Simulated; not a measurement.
The system is armchair MoS2 nanoribbon (N = 7, bare edges).

The cell holds 21 atoms: 7 Mo and 14 S. Cell: a = 16.540 Å, b = 10.120 Å, c = 5.459 Å, α = 90.0°, β = 90.0°, γ = 90.0°. Vacuum lies along a and b. The structure's axis is c.

```xyz
21
Lattice="16.5400 0.0000 0.0000 0.0000 10.1200 0.0000 0.0000 0.0000 5.4585" Properties=species:S:1:pos:R:3
Mo    3.6620    5.0600    0.1144
Mo    6.6727    5.0600    5.4304
Mo    9.8673    5.0600    5.4304
Mo   12.8780    5.0600    0.1144
S     3.4073    6.6150    1.7723
S     3.4073    3.5050    1.7723
S     6.6439    6.5988    1.8265
S     6.6439    3.5212    1.8265
S     9.8961    6.5988    1.8265
S     9.8961    3.5212    1.8265
S    13.1327    6.6150    1.7723
S    13.1327    3.5050    1.7723
Mo    5.0016    5.0600    2.7714
Mo    8.2700    5.0600    2.7282
Mo   11.5384    5.0600    2.7714
S     5.0952    6.6572    4.5254
S     5.0952    3.4628    4.5254
S     8.2700    6.6282    4.5479
S     8.2700    3.4918    4.5479
S    11.4448    6.6572    4.5254
S    11.4448    3.4628    4.5254
```

Level of theory: DFT PBE, plane waves, PAW; bands of a perfect wire. Run with cutoff 420 eV, 1×1×15 k-mesh, Fermi-Dirac occupations, smearing width 0.05 eV, PAW set soft 2.

Predict the electronic bands.

The 182 valence electrons fill 91 bands exactly, which allows a gap. The path shows a direct gap of 0.46 eV (valence top at Γ, conduction bottom at Γ).

The electronic bands at the labelled points (eV, zero at the Fermi level; v1 is the highest filled band, c1 the lowest empty one):

```csv
point,v4,v3,v2,v1,c1,c2,c3,c4
Γ,-0.60,-0.55,-0.38,-0.19,0.27,0.30,0.31,0.34
halfway,-0.60,-0.48,-0.42,-0.39,0.28,0.36,0.50,0.55
Z,-0.57,-0.49,-0.46,-0.42,0.35,0.36,0.77,0.81
```

The run (SCF, bands and DOS, PBE, MoS2, 21 atoms, k-mesh 1×1×15, cutoff 420 eV) took 4.1 min on 4 threads of Arm Neoverse V1, shared host.

[Logs are printed without paths, hosts, clocks, repeated set-up lines and the standing remarks that a program may print on its own settings, such as how far it seeks lower states.]

[Hosts, paths, dates, database ids (printed as entryN), source tags and the programs' standing remarks are cut or masked in the printed files.]
